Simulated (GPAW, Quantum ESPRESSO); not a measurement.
# O K-edge XANES of CSO (R3m), part 3 of 5

Aim: the O K edge of CSO (R3m) by two routes, a Lanczos recursion (XSpectra) and a sum over empty bands (GPAW), to see which features are robust.

Quantum ESPRESSO 7.5 and GPAW 26.7.0; core-hole supercells, plane-wave PAW LDA.

So far. Step 8 (Spectrum with FCH, O atom 2 (Quantum ESPRESSO)): The hole costs E(hole) − E(ground) = 535.80 eV, and the lowest empty level of the hole cell lies at 0.94 eV, which puts the zero at 536.74 eV. One term is added: -8.83 eV, since the hole is spin-paired here and a spin-polarised one costs that much less in the free atom (computed apart). The photon energy is then 527.91 eV.

## 9. Another broadening

Level of this step: X-ray absorption near-edge structure, plane-wave PAW LDA, one-electron final states by a Lanczos continued fraction (Quantum ESPRESSO).

The final state's lifetime shortens with energy, so measured features broaden above the edge; the saved Lanczos coefficients are redrawn with a width that grows.

File xspectra_plot.in:

```
&input_xspectra
   calculation='xanes_dipole', edge='K'
   prefix='x', outdir='tmp', xiabs=2, xe0=-0.1659
   xonly_plot=.true., x_save_file='xanes.sav'
   xniter=3000, xcheck_conv=20, xerror=0.005
   xcoordcrys=.false., xepsilon(1)=1, xepsilon(2)=0, xepsilon(3)=0
/
&plot
   xnepoint=413, xemin=-10, xemax=45, terminator=.true., cut_occ_states=.true.
   gamma_mode='variable', gamma_energy(1)=4, gamma_energy(2)=25, gamma_value(1)=0.3, gamma_value(2)=2.5
/
&pseudos
   filecore='../O.wfc'
/
&cut_occ
   cut_desmooth=0.1, cut_stepl=0.05, cut_stepu=0.05, cut_ierror=1e-5
/
5 5 5 0 0 0
```

Command:

```sh
> OMP_NUM_THREADS=1 xspectra.x -in xspectra_plot.in > xspectra_plot.out
```

Numbers of over 12 decimals in the logs are rounded to 6 here.

Output:

```text
     [... banner and references ...]
Reading input_file
     -------------------------------------------------------------------------

     calculation: xanes_dipole

     xonly_plot: TRUE
        => only the spectrum plot

     main plot parameters:
        cut_occ_states: TRUE
        gamma_mode:  variable
        -> first, constant up to point ( 4.00, 0.30) [eV]
        -> then, linear up to point (25.00, 2.50) [eV]
        -> finally, constant up to xemax
        xemin [eV]: -10.00
        xemax [eV]:  45.00
        xnepoint:  413
[...]
xemin [eV]: -10.00
        xemax [eV]:  45.00
        xnepoint:  413
        energy-dependent broadening parameter:
         -> first, constant up to point ( 4.00, 0.30) [eV]
         -> then, linear up to point (25.00, 2.50) [eV]
         -> finally, constant up to xemax
        Core level energy [eV]:  -543.1
         (from electron binding energy of neutral atoms in X-ray data booklet)

     Cross-section successfully written in xanes.dat

     -------------------------------------------------------------------------
                                END JOB XSpectra
     -------------------------------------------------------------------------
[key lines of the parts left out:]
Fermi level [eV]:  -1.2725
```

The job ended after 3.8 s (1 MPI rank of Arm Neoverse V2, shared host; peak memory 0.05 GiB).

With a Lorentzian half width 0.3 eV up to 4 eV, rising linearly to 2.5 eV at 25 eV (counted from xe0, 1.1 eV below the zero used here), the maxima are 0.1 eV (6.87), 2.8 eV (1.72) and 13.1 eV (1.17).

## 10. Supercell with XCH, O atom 2 (Quantum ESPRESSO)

The holes are 5.6 Å apart. The excited electron is kept in the cell, where it fills the lowest empty states and screens the hole.

Changed against the first core-hole run: core hole to XCH.

File scf.in:

```
&control
   calculation='scf', prefix='x', pseudo_dir='../pp', outdir='tmp', tprnfor=.true.
/
&system
   ibrav=0, nat=6, ntyp=4, nbnd=21
   ecutwfc=50, ecutrho=400
   occupations='smearing', smearing='gaussian', degauss=0.003
/
&electrons
   conv_thr=6.0e-08, electron_maxstep=120
   mixing_beta=0.5
/
ATOMIC_SPECIES
S 1.0 S.lda-nl-kjpaw.UPF
O0 1.0 O.lda-n-kjpaw-1sch.UPF
O 1.0 O.lda-n-kjpaw.UPF
C 1.0 C.lda-n-kjpaw.UPF
CELL_PARAMETERS angstrom
  0.00000000 -3.80357090 -4.04703916
  3.29398903 -1.90178545 4.04703916
  -3.29398903 -1.90178545 4.04703916
ATOMIC_POSITIONS crystal
S    0.72949800 0.27050200 0.27050200
S    0.22949800 0.77050200 0.77050200
O0   0.50425350 0.49574650 0.49574650
O    0.00425350 0.99574650 0.99574650
C    0.60114850 0.39885150 0.39885150
C    0.10114850 0.89885150 0.89885150
K_POINTS automatic
4 4 4 0 0 0
```

Command:

```sh
> OMP_NUM_THREADS=1 mpirun --oversubscribe --bind-to none -np 4 pw.x -nk 4 -in scf.in > scf.out
```

Output:

```text
     [... banner and references ...]
[banner, memory and clock lines left out]
using ibrav=0 with symmetry is DISCOURAGED, use correct ibrav instead

     G-vector sticks info

     bravais-lattice index     =            0
     lattice parameter (alat)  =      10.4953  a.u.
     unit-cell volume          =    1026.5236 (a.u.)^3
     number of atoms/cell      =            6
     number of atomic types    =            4
     number of electrons       =        33.00
     number of Kohn-Sham states=           21
     kinetic-energy cutoff     =      50.0000  Ry
     charge density cutoff     =     400.0000  Ry
     scf convergence threshold =      6.0E-08
     mixing beta               =       0.5000
     number of iterations used =            8  plain     mixing
     Exchange-correlation= SLA  PZ   NOGX NOGC
                           (   1   1   0   0   0   0   0)

     celldm(1)=  10.495328  celldm(2)=   0.000000  celldm(3)=   0.000000
     celldm(4)=   0.000000  celldm(5)=   0.000000  celldm(6)=   0.000000

     crystal axes: (cart. coord. in units of alat)
               a(1) = (   0.000000  -0.684848  -0.728686 )
               a(2) = (   0.593096  -0.342424   0.728686 )
               a(3) = (  -0.593096  -0.342424   0.728686 )

     reciprocal axes: (cart. coord. in units 2 pi/alat)
               b(1) = (  0.000000 -0.973452 -0.457445 )
               b(2) = (  0.843034 -0.486726  0.457445 )
               b(3) = ( -0.843034 -0.486726  0.457445 )

     ../pp/S.lda-nl-kjpaw.UPF
     Pseudo is Projector augmented-wave + core cor, Zval =  6.0
     Shape of augmentation charge: PSQ
     Using radial grid of 1151 points,  4 beta functions with:
[...]
k = 0.0000 0.2434-0.5718 (  6136 PWs)   bands (ev):

[...]
k =-0.2108 0.1217-0.4574 (  6139 PWs)   bands (ev):

[...]
k = 0.0000 0.0000-0.3431 (  6119 PWs)   bands (ev):

[...]
2.4730   2.4730   3.3177   3.3177   3.8869

          k = 0.0000 0.9735-0.2287 (  6114 PWs)   bands (ev):

   -27.0242 -22.7237 -15.0905 -14.9819 -11.7495  -9.4836  -9.4836  -7.8918
    -6.5064  -6.2380  -6.2380  -6.2201  -2.7701  -2.7701  -1.9831  -1.9831
     2.5320   2.5320   3.2515   3.2515   4.9199

     the Fermi energy is     2.3813 ev

!    total energy              =    -254.79183086 Ry
     total all-electron energy =     -2002.812131 Ry
     estimated scf accuracy    <       0.00000002 Ry
     smearing contrib. (-TS)   =      -0.00138595 Ry
     internal energy E=F+TS    =    -254.79044491 Ry

     The total energy is F=E-TS. E is the sum of the following terms:
     one-electron contribution =    -101.24857208 Ry
     hartree contribution      =      61.58929219 Ry
     xc contribution           =     -35.18641420 Ry
     ewald contribution        =     -68.68994247 Ry
     one-center paw contrib.   =    -111.25480835 Ry

     convergence has been achieved in  11 iterations

     negative rho (up, down):  2.657E-03 0.000E+00

     Forces acting on atoms (cartesian axes, Ry/au):

     atom    1 type  1   force =    -0.00000000   -0.00000000    0.02077969
     atom    2 type  1   force =    -0.00000000    0.00000000   -0.00004196
     atom    3 type  2   force =     0.00000000    0.00000000    0.28444662
     atom    4 type  3   force =    -0.00000000   -0.00000000   -0.02814664
     atom    5 type  4   force =     0.00000000   -0.00000000   -0.30874274
     atom    6 type  4   force =     0.00000000    0.00000000    0.03170503

     Total force =     0.422447     Total SCF correction =     0.000167

     XML data file, charge density, pseudopotentials, collected wavefunctions
```

Run time: 11 s. Hardware: 4 MPI ranks; peak memory 0.15 GiB; 42 s of CPU time.

Energy with the hole: -27249.647 eV, cores included.

## 11. Excitation energy, O atom 2 (Quantum ESPRESSO)

With the excited electron kept in the cell the system stays neutral, and the energy difference is an excitation energy by itself. In a small cell that electron takes up a good share of the lowest empty band, or all of one, which shifts the value from the true onset.

The total-energy difference is 537.53 eV. With the free-atom term of -8.83 eV for this edge, the photon energy is 528.70 eV.

## 12. The field without a hole (GPAW)

The second program starts from its own ground state, on the same cell and functional.

File scf.py:

```python
import numpy as np
from ase import Atoms
from ase.parallel import parprint, paropen
from gpaw import GPAW, PW, FermiDirac, Mixer, MixerDif, setup_paths
from gpaw.test import gen
setup_paths.insert(0, '.')
gen('O', name='nch1s', xcname='LDA', corehole=(1, 0, 0), write_xml=True)
from gpaw.mpi import world
world.barrier()

atoms = Atoms('SOC',
    cell=[[3.29398903, 1.90178545, 2.02351958],
     [-3.29398903, 1.90178545, 2.02351958],
     [0, -3.8035709, 2.02351958]],
    scaled_positions=[[0.541004, 0.541004, 0.541004],
     [0.991493, 0.991493, 0.991493],
     [0.797703, 0.797703, 0.797703]],
    pbc=True)
atoms.calc = calc = GPAW(legacy_gpaw=True, mode=PW(500), xc='LDA', setups={1: 'nch1s'},
    kpts={'size': (6, 6, 6), 'gamma': True}, occupations=FermiDirac(0.05),
    charge=0, mixer=Mixer(0.1, 5, 50), maxiter=150,
    convergence={'density': 0.0001}, txt='scf.txt')
energy = atoms.get_potential_energy() + calc.get_reference_energy()
ef = calc.get_fermi_level()
out = dict(energy=energy, fermi=ef, forces=atoms.get_forces().tolist())
parprint(f'all-electron energy {energy:.4f} eV, Fermi level {ef:.4f} eV')
ev = np.array([[calc.get_eigenvalues(k, s) for k in range(len(calc.get_ibz_k_points()))] for s in range(calc.get_number_of_spins())])
out['homo'], out['lumo'], out['counts'] = ev[ev < ef].max(), ev[ev > ef].min(), sorted(set((ev < ef).sum((0, 2)).tolist()))
out['filled'] = (ev[:, 0] < ef).sum(1).tolist()
import json
with paropen('out.json', 'w') as f:
    json.dump(out, f)
```

Command:

```sh
> OMP_NUM_THREADS=1 mpirun -n 4 gpaw python scf.py
```

Output:

```text
Input parameters:
  convergence: {density: 0.0001}
  kpts: {gamma: True,
         size: (6, 6, 6)}
  maxiter: 150
  mixer: {backend: pulay,
          beta: 0.1,
          method: separate,
          nmaxold: 5,
          weight: 50}
  mode: {ecut: 500.0,
         name: pw}
  occupations: {fixmagmom: False,
                name: fermi-dirac,
                width: 0.05}
  setups: {1: nch1s}

Initialize ...

[...]
2s(2) :    -0.872866     1.079797
*s    :     0.127134
2p(4) :    -0.337925     0.876472
*p    :     0.662075
*d    :     0.000000
--------------------------------

Diagonalizing with gridspacing h=0.050

state   all-electron     PAW
-------------------------------
2s:      -0.872866    -0.873954
2p:      -0.337925    -0.341740
*d:                    0.050276
*f:                    0.077289
-------------------------------
all-electron energy -13892.5218 eV, Fermi level -0.7688 eV
[key lines of the parts left out:]
Converged after 16 iterations.
Dipole moment: (0.000000, -0.000000, 3.664090) |e|*Ang
Free energy:    -21.227255
Fermi level: -0.76880
```

The mesh shows a gap of 4.79 eV, so the hole is first treated in a charged cell, without the excited electron.

## 13. Spectrum without a core hole, O atom 2 (GPAW)

This cheap baseline ignores the attraction of the hole: it shows the absorber's empty states as they are in the ground state. The data set with a hole of occupation 0 only carries the core orbital.

File xas.py:

```python
import numpy as np
from ase import Atoms
from ase.parallel import parprint, paropen
from gpaw import GPAW, PW, FermiDirac, Mixer, MixerDif, setup_paths
from gpaw.test import gen
setup_paths.insert(0, '.')
gen('O', name='nch1s', xcname='LDA', corehole=(1, 0, 0), write_xml=True)
from gpaw.mpi import world
world.barrier()

atoms = Atoms('SOC',
    cell=[[3.29398903, 1.90178545, 2.02351958],
     [-3.29398903, 1.90178545, 2.02351958],
     [0, -3.8035709, 2.02351958]],
    scaled_positions=[[0.541004, 0.541004, 0.541004],
     [0.991493, 0.991493, 0.991493],
     [0.797703, 0.797703, 0.797703]],
    pbc=True)
atoms.calc = calc = GPAW(legacy_gpaw=True, mode=PW(500), xc='LDA', setups={1: 'nch1s'},
    kpts={'size': (6, 6, 6), 'gamma': True}, occupations=FermiDirac(0.02),
    charge=0, mixer=Mixer(0.1, 5, 50), maxiter=150,
    convergence={'density': 0.0001}, txt='scf.txt')
energy = atoms.get_potential_energy() + calc.get_reference_energy()
ef = calc.get_fermi_level()
out = dict(energy=energy, fermi=ef, forces=atoms.get_forces().tolist())
parprint(f'all-electron energy {energy:.4f} eV, Fermi level {ef:.4f} eV')
ev = np.array([[calc.get_eigenvalues(k, s) for k in range(len(calc.get_ibz_k_points()))] for s in range(calc.get_number_of_spins())])
out['homo'], out['lumo'], out['counts'] = ev[ev < ef].max(), ev[ev > ef].min(), sorted(set((ev < ef).sum((0, 2)).tolist()))
out['filled'] = (ev[:, 0] < ef).sum(1).tolist()

from ase.units import Ha
from gpaw.xas import dipole_matrix_elements
nb = int(calc.get_number_of_electrons() / 2) + 48
top, nb = nb, nb + 8 + nb // 12
nscf = calc.fixed_density(kpts={'size': (6, 6, 6), 'gamma': True}, nbands=nb,
    convergence={'bands': top, 'eigenstates': 1e-5}, maxiter=60, txt='nscf.txt')
cell = atoms.cell.array
ops = [cell.T @ U.T @ np.linalg.inv(cell.T) for U in nscf.wfs.kd.symmetry.op_scc]
filled = [8]  # bands filled in the ground state, by spin
E = np.arange(-25, 34, 0.1)
fwhm = np.interp(E, [4, 25], [0.9, 3.5])
Y, X, zero, highest = 0, 0, 1e9, 1e9
for spin in range(nscf.get_number_of_spins()):
    wfs = nscf.wfs
    A = dipole_matrix_elements(wfs.setups[1])
    eps = np.zeros((wfs.kd.nibzkpts, nb))
    d = np.zeros((3, A.shape[1], wfs.kd.nibzkpts, nb), complex)
    for kpt in wfs.kpt_u:
        if kpt.s == spin and 1 in kpt.P_ani:
            eps[kpt.k] = kpt.eps_n * Ha
            d[:, :, kpt.k] = (kpt.weight * wfs.nspins / 2) ** 0.5 * np.inner(A, kpt.P_ani[1])
    world.sum(eps)
    world.sum(d)
    T = np.einsum('amkn,bmkn->abkn', d, d.conj()).real
    T = sum(np.einsum('ai,ijkn,bj->abkn', R, T, R) for R in ops) / len(ops)
    empty = np.ones_like(eps, bool) & (np.arange(nb) >= filled[spin])
    zero, highest = min(zero, eps[empty].min()), min(highest, eps[:, top - 1].min())
    lines = [(eps, T, empty)] if spin == 0 else lines + [(eps, T, empty)]
for eps, T, empty in lines:
    f = np.einsum('aakn->akn', T).reshape(3, -1)
    x = eps.ravel() - zero
    w = np.interp(x, E, fwhm) / 2.35482
    g = np.exp(-0.5 * ((E[:, None] - x) / w) ** 2) / (w * (2 * np.pi) ** 0.5)
    Y = Y + (f * empty.ravel()) @ g.T
    X = X + (f * ~empty.ravel()) @ g.T
out.update(E=E.round(2).tolist(), xas=Y.tolist(), xes=X.tolist(), zero=zero, valid=highest - zero, nk=len(eps), nb=nb)
for i in range(0, len(E), 10):
    parprint(f'{E[i]:7.2f}', *(f'{v:10.3e}' for v in Y[:, i]))
import json
with paropen('out.json', 'w') as f:
    json.dump(out, f)
```

Command:

```sh
> OMP_NUM_THREADS=1 mpirun -n 4 gpaw python xas.py
```

Output:

```text
Input parameters:
  convergence: {density: 0.0001}
  kpts: {gamma: True,
         size: (6, 6, 6)}
  maxiter: 150
  mixer: {backend: pulay,
          beta: 0.1,
          method: separate,
          nmaxold: 5,
          weight: 50}
  mode: {ecut: 500.0,
         name: pw}
  occupations: {fixmagmom: False,
                name: fermi-dirac,
                width: 0.02}
  setups: {1: nch1s}

Initialize ...

[...]
*p    :     0.662075
*d    :     0.000000
--------------------------------

Diagonalizing with gridspacing h=0.050

state   all-electron     PAW
-------------------------------
2s:      -0.872866    -0.873954
2p:      -0.337925    -0.341740
*d:                    0.050276
*f:                    0.077289
-------------------------------
all-electron energy -13892.5218 eV, Fermi level -0.7688 eV
[...]
32.00  4.862e-05  4.862e-05  7.203e-05
  33.00  4.393e-05  4.393e-05  5.903e-05
[key lines of the parts left out:]
Converged after 16 iterations.
Dipole moment: (-0.000000, -0.000000, 3.664090) |e|*Ang
Free energy:    -21.227255
Fermi level: -0.76880
```

The O K spectrum, O atom 2, no core hole (energy from the lowest empty level; intensity scaled to a mean of 1 over the first 20 eV; polarised curves are means over the symmetry-equivalent atoms):

| E (eV) | isotropic | ε ⊥ c | ε ∥ c |
| --- | --- | --- | --- |
| -2.0 | 0.00 | 0.00 | 0.00 |
| -1.4 | 0.00 | 0.00 | 0.00 |
| -0.8 | 0.15 | 0.22 | 0.00 |
| -0.2 | 2.77 | 4.14 | 0.03 |
| 0.4 | 6.65 | 9.95 | 0.07 |
| 1.0 | 2.58 | 3.82 | 0.08 |
| 1.6 | 0.33 | 0.36 | 0.28 |
| 2.2 | 0.45 | 0.17 | 1.02 |
| 2.8 | 0.57 | 0.12 | 1.47 |
| 3.4 | 0.79 | 0.38 | 1.61 |
| 4.0 | 0.62 | 0.52 | 0.83 |
| 4.6 | 0.64 | 0.71 | 0.51 |
| 5.2 | 0.83 | 0.90 | 0.70 |
| 5.8 | 0.61 | 0.51 | 0.82 |
| 6.4 | 0.44 | 0.26 | 0.78 |
| 7.0 | 0.42 | 0.33 | 0.59 |
| 7.6 | 0.58 | 0.51 | 0.71 |
| 8.2 | 0.69 | 0.59 | 0.90 |
| 8.8 | 0.71 | 0.59 | 0.93 |
| 9.4 | 0.71 | 0.58 | 0.97 |
| 10.0 | 0.73 | 0.61 | 0.97 |
| 10.6 | 0.77 | 0.71 | 0.89 |
| 11.2 | 0.88 | 0.85 | 0.95 |
| 11.8 | 1.05 | 0.98 | 1.20 |
| 12.4 | 1.14 | 1.01 | 1.41 |
| 13.0 | 1.08 | 0.91 | 1.42 |
| 13.6 | 0.98 | 0.81 | 1.34 |
| 14.2 | 0.96 | 0.78 | 1.34 |
| 14.8 | 0.99 | 0.78 | 1.40 |
| 15.4 | 0.97 | 0.75 | 1.42 |
| 16.0 | 0.90 | 0.66 | 1.38 |
| 16.6 | 0.82 | 0.56 | 1.33 |
| 17.2 | 0.77 | 0.51 | 1.30 |
| 17.8 | 0.77 | 0.51 | 1.29 |
| 18.4 | 0.79 | 0.55 | 1.28 |
| 19.0 | 0.81 | 0.59 | 1.26 |
| 19.6 | 0.82 | 0.62 | 1.23 |
| 20.2 | 0.82 | 0.63 | 1.20 |
| 20.8 | 0.83 | 0.65 | 1.19 |
| 21.4 | 0.83 | 0.66 | 1.17 |
| 22.0 | 0.82 | 0.67 | 1.14 |
| 22.6 | 0.81 | 0.67 | 1.09 |
| 23.2 | 0.79 | 0.68 | 1.03 |
| 23.8 | 0.77 | 0.67 | 0.97 |
| 24.4 | 0.75 | 0.66 | 0.93 |
| 25.0 | 0.75 | 0.66 | 0.93 |
| 25.6 | 0.77 | 0.67 | 0.96 |
| 26.2 | 0.81 | 0.70 | 1.03 |
| 26.8 | 0.87 | 0.74 | 1.12 |
| 27.4 | 0.92 | 0.78 | 1.22 |
| 28.0 | 0.97 | 0.80 | 1.30 |
| 28.6 | 0.98 | 0.80 | 1.34 |
| 29.2 | 0.96 | 0.77 | 1.32 |
| 29.8 | 0.90 | 0.73 | 1.25 |
| 30.4 | 0.83 | 0.68 | 1.13 |
| 31.0 | 0.75 | 0.62 | 1.00 |
| 31.6 | 0.67 | 0.57 | 0.87 |

Main maxima below 24 eV (height): 0.4 eV (6.65), 3.6 eV (0.82), 5.1 eV (0.84) and 12.4 eV (1.14). 

The same matrix elements for filled bands give the O K emission of O atom 2 (ground-state approximation; energy from the lowest empty level, largest value 1):

| E (eV) | emission |
| --- | --- |
| -24.00 | 0.00 |
| -23.25 | 0.00 |
| -22.50 | 0.00 |
| -21.75 | 0.00 |
| -21.00 | 0.00 |
| -20.25 | 0.00 |
| -19.50 | 0.00 |
| -18.75 | 0.00 |
| -18.00 | 0.00 |
| -17.25 | 0.00 |
| -16.50 | 0.00 |
| -15.75 | 0.00 |
| -15.00 | 0.00 |
| -14.25 | 0.00 |
| -13.50 | 0.00 |
| -12.75 | 0.00 |
| -12.00 | 0.01 |
| -11.25 | 0.29 |
| -10.50 | 0.23 |
| -9.75 | 0.35 |
| -9.00 | 0.97 |
| -8.25 | 0.11 |
| -7.50 | 0.00 |
| -6.75 | 0.00 |
| -6.00 | 0.02 |
| -5.25 | 0.35 |
| -4.50 | 0.18 |
| -3.75 | 0.00 |
| -3.00 | 0.00 |
| -2.25 | 0.00 |
| -1.50 | 0.00 |
| -0.75 | 0.00 |
| 0.00 | 0.00 |
| 0.75 | 0.00 |
| 1.50 | 0.00 |
| 2.25 | 0.00 |
| 3.00 | 0.00 |

Emission maxima: -11.0 eV (0.39), -9.2 eV (1.00) and -5.0 eV (0.42).

## 14. Reference energy of the supercell (GPAW)

Total energies of two programs can't be mixed, so the cell and mesh of GPAW's hole run get a reference energy of their own.

scf.py: that of step 12 with these lines changed.

```diff
@@ -10,12 +10,15 @@
 
-atoms = Atoms('SOC',
-    cell=[[3.29398903, 1.90178545, 2.02351958],
-     [-3.29398903, 1.90178545, 2.02351958],
-     [0, -3.8035709, 2.02351958]],
-    scaled_positions=[[0.541004, 0.541004, 0.541004],
-     [0.991493, 0.991493, 0.991493],
-     [0.797703, 0.797703, 0.797703]],
+atoms = Atoms('S2O2C2',
+    cell=[[0, -3.8035709, -4.04703916],
+     [3.29398903, -1.90178545, 4.04703916],
+     [-3.29398903, -1.90178545, 4.04703916]],
+    scaled_positions=[[0.729498, 0.270502, 0.270502],
+     [0.229498, 0.770502, 0.770502],
+     [0.5042535, 0.4957465, 0.4957465],
+     [0.0042535, 0.9957465, 0.9957465],
+     [0.6011485, 0.3988515, 0.3988515],
+     [0.1011485, 0.8988515, 0.8988515]],
     pbc=True)
-atoms.calc = calc = GPAW(legacy_gpaw=True, mode=PW(500), xc='LDA', setups={1: 'nch1s'},
-    kpts={'size': (6, 6, 6), 'gamma': True}, occupations=FermiDirac(0.05),
+atoms.calc = calc = GPAW(legacy_gpaw=True, mode=PW(500), xc='LDA', setups={2: 'nch1s'},
+    kpts={'size': (4, 4, 4), 'gamma': True}, occupations=FermiDirac(0.02),
     charge=0, mixer=Mixer(0.1, 5, 50), maxiter=150,
```

Command:

```sh
> OMP_NUM_THREADS=1 mpirun -n 4 gpaw python scf.py
```

Output:

```text
Input parameters:
  convergence: {density: 0.0001}
  kpts: {gamma: True,
         size: (4, 4, 4)}
  maxiter: 150
  mixer: {backend: pulay,
          beta: 0.1,
          method: separate,
          nmaxold: 5,
          weight: 50}
  mode: {ecut: 500.0,
         name: pw}
  occupations: {fixmagmom: False,
                name: fermi-dirac,
                width: 0.02}
  setups: {2: nch1s}

Initialize ...

[...]
2s(2) :    -0.872866     1.079797
*s    :     0.127134
2p(4) :    -0.337925     0.876472
*p    :     0.662075
*d    :     0.000000
--------------------------------

Diagonalizing with gridspacing h=0.050

state   all-electron     PAW
-------------------------------
2s:      -0.872866    -0.873954
2p:      -0.337925    -0.341740
*d:                    0.050276
*f:                    0.077289
-------------------------------
all-electron energy -27785.0462 eV, Fermi level -0.7716 eV
[key lines of the parts left out:]
Converged after 16 iterations.
Dipole moment: (0.000000, 0.000000, 10.846164) |e|*Ang
Free energy:    -42.457115
Fermi level: -0.77159
```

Reference energy: -27785.046 eV with the cores included.

[end of part 3 of 5]

[Banner, clock and machine lines of the logs are left out without a mark of their own.]

[Logs are printed without paths, hosts, clocks, repeated set-up lines and the standing remarks that a program may print on its own settings, such as how far it seeks lower states.]

[Hosts, paths, dates, database ids (printed as entryN), source tags and the programs' standing remarks are cut or masked in the printed files.]

[Lists of maxima count a maximum above −3 eV only where it reaches 4 % of the highest in the window and stands out from its surroundings by 2 % of it (1.5 % where it reaches 55 %); shoulders and weaker maxima are passed over, and of the rest the first, up to two pre-edge ones and the few strongest are named.]
